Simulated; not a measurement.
```
! title: 2H-WSe2 bilayer (2H stacking) in a perpendicular field
! method: plane-wave DFT, PBE-D3(BJ), built-in PAW (and 1 further level or step)
! program: unnamed code
! settings of one run: cutoff 420 eV, 18×18×1 k-mesh, smearing width 0.02585 eV, 2 layers, stack 2H-WSe2 bilayer (2H stacking), PAW set soft 2
! cost: 12 runs, 6.5 min in all on 4 threads of Intel Xeon at 2.70GHz, shared host (the runs of this entry)
! notes: The program’s warnings: xc potential rough in thin density. Semilocal functionals give gaps that are too small, and excitons are not included. Spin-orbit coupling is left out, which matters for the bands of elements this heavy.
! gap without field: 1.28 eV
! ionisation energy, upper face: 4.92 eV
! electron affinity, upper face: 3.65 eV
! equivalent conductor thickness, atoms held: 11.2 Å
CELL_PARAMETERS angstrom
3.28227 0.00000 0.00000
-1.64113 2.84253 0.00000
0.00000 0.00000 27.77202
ATOMIC_POSITIONS crystal
Se 0.33333 0.66667 0.32407
W 0.00000 0.00000 0.38474
Se 0.33333 0.66667 0.44539
Se 0.00000 0.00000 0.55461
W 0.33333 0.66667 0.61526
Se 0.00000 0.00000 0.67593
```

[Logs are printed without paths, hosts, clocks, repeated set-up lines and the standing remarks that a program may print on its own settings, such as how far it seeks lower states.]

[Hosts, paths, dates, database ids (printed as entryN), source tags and the programs' standing remarks are cut or masked in the printed files.]

[Maps of the electrostatic potential energy from the program leave out the sawtooth potential of an applied field or a dipole correction, so their vacuum need not be flat; planar profiles and work functions include it.]
